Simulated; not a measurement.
# CSeS (built on the sites of a database entry of CSO): following an unstable mode, part 2 of 4

Which phase does CSeS (built on the sites of a database entry of CSO) fall into along its unstable mode, and how much energy does it gain?

DFT PBEsol, scalar-relativistic, plane waves, PAW.

So far, highest frequency on the path or at a solved wavevector (cm⁻¹): step 2 (response at finite wavevector) 1468. Also lowest frequency on the path (cm⁻¹): step 2 -25.9.

The structure was built from a prototype and need not be the compound's stable phase.

## 6. Relaxing from the distorted cell

Starting from the lowest point found, all atoms and the cell are let go, so that strain and other modes of the same symmetry can join in.

Contents of input.yaml:

```yaml
crystal:
  lattice:
    - [-3.3296575095, -1.922377031, -2.3003501208]
    - [3.3296575095, 1.9223819162, -4.600696159]
    - [3.3296575095, -5.7671359782, -4.0825e-06]
  atoms:
    - { symbol: C, position: [0.2301562322, 0.7301562322, 0.4972691478] }
    - { symbol: C, position: [0.2301562322, 0.2301562322, 1.0027308522] }
    - { symbol: S, position: [0.4554243369, 0.9554243369, 0.4789768167] }
    - { symbol: S, position: [0.4554243369, 0.4554243369, 1.0210231833] }
    - { symbol: Se, position: [0.9842194309, 0.4842194309, 0.5168004655] }
    - { symbol: Se, position: [0.9842194309, 0.9842194309, 0.9831995345] }
kpoints:
  mp_grid: { grid: [6, 4, 4] }
hamiltonian:
  xc: pbesol
scf:
  occupations: { method: fixed }
output:
  forces: true
  stress: true
  eigenvalues: true
relax:
  adjacent_minimum: "off"
  f_tol: 0.002
  max_steps: 120
  cell: { stress_tol: 0.03 }
```

Started as:

```console
dft run input.yaml --threads 4 --pin off --max-ram 7168MiB --backend cpu --events-out ev --progress --plain --runs-dir out
```

Numbers of over 12 decimals in the logs are rounded to 6 here.

What it wrote:

```text
[...]
Crystal: 6 atoms, lattice volume = 176.691 Å³
Basis set: ecut = 420 eV, 3433 PW (Γ), exchange–correlation on 60×90×90 points (8 copies of the dense FFT grid, shifted against one another)
Bands: 32, of which v1, the nominal top of the filled ones, is band 26 counted from 1 (25 counted from 0)
Symmetry: 2 space group operations
[...]
k-points: 42 of 96 (time reversal used)
[...]
SCF iter   1: F=—  HF=-13107.970011 eV  |F-HF|=—  |Δ(HF+E_count)|=         —  Δρ=4.11e-3  dr2=5.23e-2  ethr=1.77e-3  ⟨swp⟩=5.0  Hψ=5049  notcnv=0  defer=152
[...]
SCF iter   8: F=-13107.959648 eV  HF=-13107.959648 eV  |F-HF|=4.26e-8  |Δ(HF+E_count)|=   1.52e-7  Δρ=3.08e-6  dr2=2.14e-8  ethr=1.92e-10  ⟨swp⟩=12.1  Hψ=6600  notcnv=0
SCF 1 converged in 8 iterations: F = -13107.959648 eV  dr2 = 2.14e-8
[...]
relax step   1: F+E_penalty+E_count = -13107.95964769 eV  Δ(F+E_penalty+E_count) = +0.000e0 eV  max|allowed force component| = 2.388e-1 eV/Å  Δτ_max = 0.0000 Å  P = -0.427 GPa  Ω = 176.691 Å³  (8 SCF iters, dr2 threshold 1.00e-7 eV, accepted)
Crystal: 6 atoms, lattice volume = 176.661 Å³
Basis set: ecut = 420 eV, 3437 PW (Γ), exchange–correlation on 60×90×90 points (8 copies of the dense FFT grid, shifted against one another)
[...]
iter 1 solved again at ethr=5.60e-5 eV; its pass at ethr=3.10e-3 eV (dr2=2.91e-2 eV) is discarded
[...]
SCF iter   7: F=-13107.965522 eV  HF=-13107.965522 eV  |F-HF|=1.03e-7  |Δ(HF+E_count)|=   9.10e-7  Δρ=6.37e-6  dr2=1.09e-7  ethr=1.15e-9  ⟨swp⟩=11.4  Hψ=7070  notcnv=0
SCF 2 converged in 7 iterations: F = -13107.965522 eV  dr2 = 1.09e-7
[...]
relax step   2: F+E_penalty+E_count = -13107.96552246 eV  Δ(F+E_penalty+E_count) = -5.875e-3 eV  max|allowed force component| = 3.686e-1 eV/Å  Δτ_max = 0.1750 Å  P = -0.649 GPa  Ω = 176.661 Å³  energy of the carried Pulay correction = +1.204e-5 eV  (7 SCF iters, dr2 threshold 6.00e-7 eV, accepted)
Crystal: 6 atoms, lattice volume = 176.634 Å³
Basis set: ecut = 420 eV, 3431 PW (Γ), exchange–correlation on 60×90×90 points (8 copies of the dense FFT grid, shifted against one another)
[...]
SCF iter   7: F=-13107.979098 eV  HF=-13107.979097 eV  |F-HF|=2.18e-7  |Δ(HF+E_count)|=   2.47e-6  Δρ=8.40e-6  dr2=1.45e-7  ethr=1.15e-9  ⟨swp⟩=12.2  Hψ=7679  notcnv=0
SCF 3 converged in 7 iterations: F = -13107.979098 eV  dr2 = 1.45e-7
relax step   3: F+E_penalty+E_count = -13107.97909763 eV  Δ(F+E_penalty+E_count) = -1.358e-2 eV  max|allowed force component| = 1.239e-1 eV/Å  Δτ_max = 0.1979 Å  P = +0.254 GPa  Ω = 176.634 Å³  energy of the carried Pulay correction = +2.310e-5 eV  (7 SCF iters, dr2 threshold 6.00e-7 eV, accepted)
[... from here on, the SCF cycles and remarks between the steps are left out ...]
relax step   4: F+E_penalty+E_count = -13107.90481866 eV  Δ(F+E_penalty+E_count) = +7.428e-2 eV  max|allowed force component| = 1.231e0 eV/Å  Δτ_max = 0.1958 Å  P = -2.307 GPa  Ω = 176.799 Å³  energy of the carried Pulay correction = -4.388e-5 eV  (8 SCF iters, dr2 threshold 6.00e-7 eV, rejected (line search))
relax step   5: F+E_penalty+E_count = -13107.98365693 eV  Δ(F+E_penalty+E_count) = -4.559e-3 eV  max|allowed force component| = 1.048e-1 eV/Å  Δτ_max = 0.0439 Å  P = +0.212 GPa  Ω = 176.197 Å³  energy of the carried Pulay correction = +2.005e-4 eV  (12 SCF iters, accepted)
relax step   6: F+E_penalty+E_count = -13107.99373347 eV  Δ(F+E_penalty+E_count) = -1.008e-2 eV  max|allowed force component| = 1.409e-2 eV/Å  Δτ_max = 0.0648 Å  P = +0.019 GPa  Ω = 175.677 Å³  energy of the carried Pulay correction = +4.120e-4 eV  (7 SCF iters, dr2 threshold 6.00e-7 eV, accepted)
relax step   7: F+E_penalty+E_count = -13108.00024606 eV  Δ(F+E_penalty+E_count) = -6.513e-3 eV  max|allowed force component| = 2.381e-1 eV/Å  Δτ_max = 0.0819 Å  P = -0.492 GPa  Ω = 174.768 Å³  energy of the carried Pulay correction = +7.836e-4 eV  (9 SCF iters, dr2 threshold 4.82e-8 eV, accepted)
relax step   8: F+E_penalty+E_count = -13108.00680922 eV  Δ(F+E_penalty+E_count) = -6.563e-3 eV  max|allowed force component| = 2.851e-2 eV/Å  Δτ_max = 0.0621 Å  P = -0.069 GPa  Ω = 174.259 Å³  energy of the carried Pulay correction = +9.926e-4 eV  (7 SCF iters, dr2 threshold 6.00e-7 eV, accepted)
relax step   9: F+E_penalty+E_count = -13108.00785627 eV  Δ(F+E_penalty+E_count) = -1.047e-3 eV  max|allowed force component| = 1.910e-2 eV/Å  Δτ_max = 0.0331 Å  P = -0.049 GPa  Ω = 173.320 Å³  energy of the carried Pulay correction = +1.380e-3 eV  (8 SCF iters, dr2 threshold 1.04e-7 eV, accepted)
relax step  10: F+E_penalty+E_count = -13108.00422048 eV  Δ(F+E_penalty+E_count) = +3.636e-3 eV  max|allowed force component| = 1.950e-1 eV/Å  Δτ_max = 0.0931 Å  P = -0.424 GPa  Ω = 172.327 Å³  energy of the carried Pulay correction = +1.791e-3 eV  (8 SCF iters, dr2 threshold 2.95e-8 eV, rejected (line search))
relax step  11: F+E_penalty+E_count = -13108.00957293 eV  Δ(F+E_penalty+E_count) = -1.717e-3 eV  max|allowed force component| = 1.176e-2 eV/Å  Δτ_max = 0.0356 Å  P = +0.009 GPa  Ω = 173.152 Å³  energy of the carried Pulay correction = +1.449e-3 eV  (11 SCF iters, accepted)
relax step  12: F+E_penalty+E_count = -13108.01115440 eV  Δ(F+E_penalty+E_count) = -1.581e-3 eV  max|allowed force component| = 1.538e-2 eV/Å  Δτ_max = 0.0831 Å  P = -0.004 GPa  Ω = 172.449 Å³  energy of the carried Pulay correction = +1.741e-3 eV  (9 SCF iters, dr2 threshold 8.65e-9 eV, accepted)
relax step  13: F+E_penalty+E_count = -13108.01170779 eV  Δ(F+E_penalty+E_count) = -5.534e-4 eV  max|allowed force component| = 3.375e-2 eV/Å  Δτ_max = 0.0238 Å  P = +0.054 GPa  Ω = 172.082 Å³  energy of the carried Pulay correction = +1.893e-3 eV  (8 SCF iters, dr2 threshold 1.48e-8 eV, accepted)
relax step  14: F+E_penalty+E_count = -13108.01204905 eV  Δ(F+E_penalty+E_count) = -3.413e-4 eV  max|allowed force component| = 3.200e-2 eV/Å  Δτ_max = 0.0098 Å  P = +0.054 GPa  Ω = 171.905 Å³  energy of the carried Pulay correction = +1.967e-3 eV  (6 SCF iters, dr2 threshold 7.12e-8 eV, accepted)
relax step  15: F+E_penalty+E_count = -13108.01238805 eV  Δ(F+E_penalty+E_count) = -3.390e-4 eV  max|allowed force component| = 5.696e-3 eV/Å  Δτ_max = 0.0068 Å  P = -0.010 GPa  Ω = 171.513 Å³  energy of the carried Pulay correction = +2.130e-3 eV  (6 SCF iters, dr2 threshold 6.40e-8 eV, accepted)
relax step  16: F+E_penalty+E_count = -13108.01239678 eV  Δ(F+E_penalty+E_count) = -8.729e-6 eV  max|allowed force component| = 3.856e-4 eV/Å  Δτ_max = 0.0015 Å  P = +0.000 GPa  Ω = 171.504 Å³  energy of the carried Pulay correction = +2.134e-3 eV  (6 SCF iters, dr2 threshold 2.03e-9 eV, accepted)
relax step  17: F+E_penalty+E_count = -13108.01241759 eV  Δ(F+E_penalty+E_count) = -2.082e-5 eV  max|allowed force component| = 1.233e-3 eV/Å  Δτ_max = 0.0028 Å  P = +0.003 GPa  Ω = 171.456 Å³  energy of the carried Pulay correction = +2.154e-3 eV  (8 SCF iters, accepted)
relax step  18: F+E_penalty+E_count = -13108.02027479 eV  Δ(F+E_penalty+E_count) = -7.857e-3 eV  max|allowed force component| = 4.717e-4 eV/Å  Δτ_max = 0.0000 Å  P = +0.051 GPa  Ω = 171.456 Å³  stress off target by 1.30e-1 GPa  SCF on the basis re-selected at this cell (its energy is not comparable with the rows above)  (9 SCF iters)
relax step  19: F+E_penalty+E_count = -13108.02220957 eV  Δ(F+E_penalty+E_count) = -1.935e-3 eV  max|allowed force component| = 5.631e-2 eV/Å  Δτ_max = 0.1268 Å  P = +0.115 GPa  Ω = 169.960 Å³  energy of the carried Pulay correction = +4.595e-4 eV  (8 SCF iters, dr2 threshold 4.20e-8 eV, accepted)
relax step  20: F+E_penalty+E_count = -13108.02318862 eV  Δ(F+E_penalty+E_count) = -9.791e-4 eV  max|allowed force component| = 7.277e-2 eV/Å  Δτ_max = 0.0613 Å  P = +0.054 GPa  Ω = 171.365 Å³  energy of the carried Pulay correction = -1.585e-4 eV  (8 SCF iters, dr2 threshold 1.98e-7 eV, accepted)
relax step  21: F+E_penalty+E_count = -13108.02391602 eV  Δ(F+E_penalty+E_count) = -7.274e-4 eV  max|allowed force component| = 4.851e-3 eV/Å  Δτ_max = 0.0236 Å  P = -0.018 GPa  Ω = 172.907 Å³  energy of the carried Pulay correction = -8.419e-4 eV  (6 SCF iters, dr2 threshold 3.31e-7 eV, accepted)
relax step  22: F+E_penalty+E_count = -13108.02402937 eV  Δ(F+E_penalty+E_count) = -1.133e-4 eV  max|allowed force component| = 3.612e-3 eV/Å  Δτ_max = 0.0046 Å  P = -0.005 GPa  Ω = 172.737 Å³  energy of the carried Pulay correction = -7.786e-4 eV  (6 SCF iters, dr2 threshold 4.20e-9 eV, accepted)
relax step  23: F+E_penalty+E_count = -13108.02429263 eV  Δ(F+E_penalty+E_count) = -2.633e-4 eV  max|allowed force component| = 1.366e-2 eV/Å  Δτ_max = 0.0154 Å  P = +0.001 GPa  Ω = 172.186 Å³  energy of the carried Pulay correction = -5.938e-4 eV  (9 SCF iters, dr2 threshold 8.16e-10 eV, accepted)
relax step  24: F+E_penalty+E_count = -13108.02429901 eV  Δ(F+E_penalty+E_count) = -6.385e-6 eV  max|allowed force component| = 1.285e-3 eV/Å  Δτ_max = 0.0032 Å  P = +0.002 GPa  Ω = 172.216 Å³  energy of the carried Pulay correction = -6.085e-4 eV  (6 SCF iters, dr2 threshold 1.17e-8 eV, accepted)
relax step  25: F+E_penalty+E_count = -13108.02429656 eV  Δ(F+E_penalty+E_count) = +2.449e-6 eV  max|allowed force component| = 2.426e-3 eV/Å  Δτ_max = 0.0043 Å  P = -0.005 GPa  Ω = 172.221 Å³  energy of the carried Pulay correction = -6.169e-4 eV  (9 SCF iters, accepted)
relax step  26: F+E_penalty+E_count = -13108.02433988 eV  Δ(F+E_penalty+E_count) = -4.332e-5 eV  max|allowed force component| = 4.907e-3 eV/Å  Δτ_max = 0.0026 Å  P = -0.001 GPa  Ω = 172.109 Å³  energy of the carried Pulay correction = -5.763e-4 eV  (8 SCF iters, dr2 threshold 3.68e-10 eV, accepted)
relax step  27: F+E_penalty+E_count = -13108.02432504 eV  Δ(F+E_penalty+E_count) = +1.485e-5 eV  max|allowed force component| = 1.128e-3 eV/Å  Δτ_max = 0.0007 Å  P = +0.003 GPa  Ω = 172.150 Å³  energy of the carried Pulay correction = -5.934e-4 eV  (5 SCF iters, dr2 threshold 1.51e-9 eV, accepted)
relax step  28: F+E_penalty+E_count = -13108.02698843 eV  Δ(F+E_penalty+E_count) = -2.663e-3 eV  max|allowed force component| = 6.266e-4 eV/Å  Δτ_max = 0.0000 Å  P = +0.020 GPa  Ω = 172.150 Å³  stress off target by 5.94e-2 GPa  SCF on the basis re-selected at this cell (its energy is not comparable with the rows above)  (9 SCF iters)
relax step  29: F+E_penalty+E_count = -13108.02735729 eV  Δ(F+E_penalty+E_count) = -3.689e-4 eV  max|allowed force component| = 3.064e-3 eV/Å  Δτ_max = 0.0149 Å  P = +0.004 GPa  Ω = 172.552 Å³  energy of the carried Pulay correction = -2.218e-4 eV  (7 SCF iters, dr2 threshold 8.83e-9 eV, accepted)
relax step  30: F+E_penalty+E_count = -13108.02720444 eV  Δ(F+E_penalty+E_count) = +1.528e-4 eV  max|allowed force component| = 3.236e-2 eV/Å  Δτ_max = 0.0580 Å  P = -0.063 GPa  Ω = 173.145 Å³  energy of the carried Pulay correction = -5.999e-4 eV  (9 SCF iters, dr2 threshold 5.87e-10 eV, accepted)
relax step  31: F+E_penalty+E_count = -13108.02757236 eV  Δ(F+E_penalty+E_count) = -3.679e-4 eV  max|allowed force component| = 3.082e-2 eV/Å  Δτ_max = 0.0229 Å  P = +0.048 GPa  Ω = 172.695 Å³  energy of the carried Pulay correction = -4.108e-4 eV  (7 SCF iters, dr2 threshold 6.54e-8 eV, accepted)
relax step  32: F+E_penalty+E_count = -13108.02771837 eV  Δ(F+E_penalty+E_count) = -1.460e-4 eV  max|allowed force component| = 5.218e-3 eV/Å  Δτ_max = 0.0057 Å  P = -0.011 GPa  Ω = 172.580 Å³  energy of the carried Pulay correction = -3.673e-4 eV  (5 SCF iters, dr2 threshold 5.94e-8 eV, accepted)
relax step  33: F+E_penalty+E_count = -13108.02780011 eV  Δ(F+E_penalty+E_count) = -8.174e-5 eV  max|allowed force component| = 1.035e-3 eV/Å  Δτ_max = 0.0024 Å  P = -0.000 GPa  Ω = 172.402 Å³  energy of the carried Pulay correction = -2.961e-4 eV  (6 SCF iters, dr2 threshold 1.70e-9 eV, accepted)
relax step  34: F+E_penalty+E_count = -13108.02783635 eV  Δ(F+E_penalty+E_count) = -3.624e-5 eV  max|allowed force component| = 1.421e-3 eV/Å  Δτ_max = 0.0024 Å  P = -0.002 GPa  Ω = 172.306 Å³  energy of the carried Pulay correction = -2.620e-4 eV  (8 SCF iters, accepted)
[...]
SCF iter   9: F=-13108.028655 eV  HF=-13108.028655 eV  |F-HF|=0.00e0  |Δ(HF+E_count)|=  1.27e-10  Δρ=2.57e-8  dr2=2.11e-12  ethr=1.00e-12  ⟨swp⟩=12.5  Hψ=8015  notcnv=0
SCF 35 converged in 9 iterations: F = -13108.028655 eV  dr2 = 2.11e-12
relax step  35: F+E_penalty+E_count = -13108.02865496 eV  Δ(F+E_penalty+E_count) = -8.186e-4 eV  max|allowed force component| = 1.559e-3 eV/Å  Δτ_max = 0.0000 Å  P = +0.003 GPa  Ω = 172.306 Å³  stress off target by 2.25e-2 GPa  SCF on the basis re-selected at this cell (its energy is not comparable with the rows above)  (9 SCF iters)
[...]
SCF converged after 9 iterations
Free energy (F): -13108.028655 eV
[...]
Internal energy: -13108.028655 eV  (E = F + TS)
E sigma→0 (E₀):  -13108.028655 eV
Fermi energy:    1.563941 eV
[...]
--- Forces (eV/Å), atoms counted from 1 ---
  atom   1  C      0.00027050    -0.00015376     0.00098242
  atom   2  C      0.00000209     0.00031114     0.00098242
  atom   3  S      0.00031963    -0.00055043     0.00057688
  atom   4  S     -0.00031687     0.00055202     0.00057688
  atom   5  Se    -0.00060639     0.00073213    -0.00155945
  atom   6  Se     0.00033085    -0.00089122    -0.00155945
  max |Σ_I F_I| component: 3.05e-7 eV/Å
--- Stress (GPa, compression-positive) ---
        0.015845       0.004551      -0.011051
        0.004551       0.010591      -0.006381
       -0.011051      -0.006381      -0.017997
  P = ⅓ Tr σ = 0.0028 GPa (0.028 kbar)
--- Band table (eV; the first three rows and the last of 42) ---
  k-point 0: bands = [... 22 lower, -0.2259, 0.9279, 1.1564, 1.3672, 4.2720, 4.2729, 4.9615, 5.0561, ... 2 higher]
  k-point 1: bands = [... 22 lower, -0.0767, 0.8631, 1.0241, 1.3309, 4.2864, 4.3917, 4.8325, 5.0421, ... 2 higher]
  k-point 2: bands = [... 22 lower, 0.3187, 0.3721, 1.1212, 1.2586, 4.3301, 4.3883, 4.8766, 4.9886, ... 2 higher]
  k-point 41: bands = [... 22 lower, 0.4921, 0.4921, 0.6780, 0.6780, 4.3306, 4.3306, 4.8416, 4.8416, ... 2 higher]
--- Relaxed structure (32 steps of the walk, 30 accepted, 3 SCFs on fresh bases) ---
  F+E_penalty+E_count = -13108.02865496 eV   max|allowed force component| = 1.559e-3 eV/Å   (the final SCF, on the basis selected at the relaxed cell)
  cell:  # Å, volume = 172.3063 Å³
    - [-3.353416, -1.936095, -1.440947]
    - [4.191702, 2.420083, -4.499733]
    - [3.531120, -6.116079, -4.329520757687757e-6]
  atoms:
    - { symbol: C, position: [0.231150, 0.729930, 0.492857] }
    - { symbol: C, position: [0.231150, 0.229930, 1.007143] }
    - { symbol: S, position: [0.519460, 0.935609, 0.382309] }
    - { symbol: S, position: [0.519460, 0.435609, 1.117691] }
    - { symbol: Se, position: [0.919190, 0.504261, 0.614071] }
    - { symbol: Se, position: [0.919190, 1.004261, 0.885929] }
```

It took 4.3 min on 4 threads of Arm Neoverse V1, shared host; peak memory 0.67 GiB.

Step by step (22 of 35):

```
step  energy less that of the first step (eV)  largest force component (eV/Å)  pressure (GPa)  volume (Å³)
   1                                   0.0000                          0.2388           -0.43       176.69
   3                                  -0.0194                          0.1239            0.25       176.63
   4                                   0.0548                          1.2305           -2.31       176.80
   6                                  -0.0341                          0.0141            0.02       175.68
   7                                  -0.0406                          0.2381           -0.49       174.77
   9                                  -0.0482                          0.0191           -0.05       173.32
  11                                  -0.0499                          0.0118            0.01       173.15
  12                                  -0.0515                          0.0154            0.00       172.45
  14                                  -0.0524                          0.0320            0.05       171.90
  16                                  -0.0527                          0.0004            0.00       171.50
  17                                  -0.0528                          0.0012            0.00       171.46
  19                                  -0.0626                          0.0563            0.12       169.96
  20                                  -0.0635                          0.0728            0.05       171.37
  22                                  -0.0644                          0.0036           -0.01       172.74
  24                                  -0.0647                          0.0013            0.00       172.22
  25                                  -0.0646                          0.0024            0.00       172.22
  27                                  -0.0647                          0.0011            0.00       172.15
  29                                  -0.0677                          0.0031            0.00       172.55
  30                                  -0.0676                          0.0324           -0.06       173.15
  32                                  -0.0681                          0.0052           -0.01       172.58
  33                                  -0.0682                          0.0010            0.00       172.40
 35*                                  -0.0690                          0.0016            0.00       172.31
```

Relaxation steps marked * repeat the geometry before them on a plane-wave basis chosen anew for their cell, so energy and pressure can jump there. Other such steps can lie between the rows shown. Relaxation steps 4, 10 were tried and not accepted.

Forces are held to the 2 operations that the run works with; a distortion that breaks them can't arise in this run.

```
     cell as run  before   after   change
           a (Å)   4.480   4.132   -7.8 %
           b (Å)   5.996   6.609  +10.2 %
           c (Å)   6.659   7.062   +6.1 %
           γ (°)   98.99  116.68  +17.9 %
volume (Å³/atom)   29.45   28.72   -2.5 %
```

The atoms that moved most (Å, as changes of fractional coordinates times the final cell):

```
atom      dx      dy      dz  length
 Se6  -0.041   0.769   0.004   0.770
 Se5   0.646  -0.421   0.004   0.770
  S4   0.044  -0.763  -0.003   0.764
  S3  -0.639   0.419  -0.003   0.764
  C2   0.011  -0.029   0.000   0.032
  C1  -0.020   0.025   0.000   0.032
```

The relaxed structure:

```xyz
6
Lattice="-3.3534 -1.9361 -1.4409 4.1917 2.4201 -4.4997 3.5311 -6.1161 0.0000" Properties=species:S:1:pos:R:3 pbc="T T T"
C     4.0248   -1.6954   -3.6176
C     3.7450   -6.0508   -1.3677
S     3.5298   -1.0797   -4.9585
S     4.0307   -6.7874   -2.7086
Se    1.1996   -4.3150   -3.5935
Se    4.2555   -4.7677   -5.8434
```

Numbers from this step:

```yaml
pressure: 0.002813 GPa
gap_on_the_k_mesh: 2.163 eV
volume_per_atom: 28.72 Å³
```

The distorted start has space group Pc; the relaxation ends in Pc.

[end of part 2 of 4]

[Logs are printed without paths, hosts, clocks, repeated set-up lines and the standing remarks that a program may print on its own settings, such as how far it seeks lower states.]

[Hosts, paths, dates, database ids (printed as entryN), source tags and the programs' standing remarks are cut or masked in the printed files.]
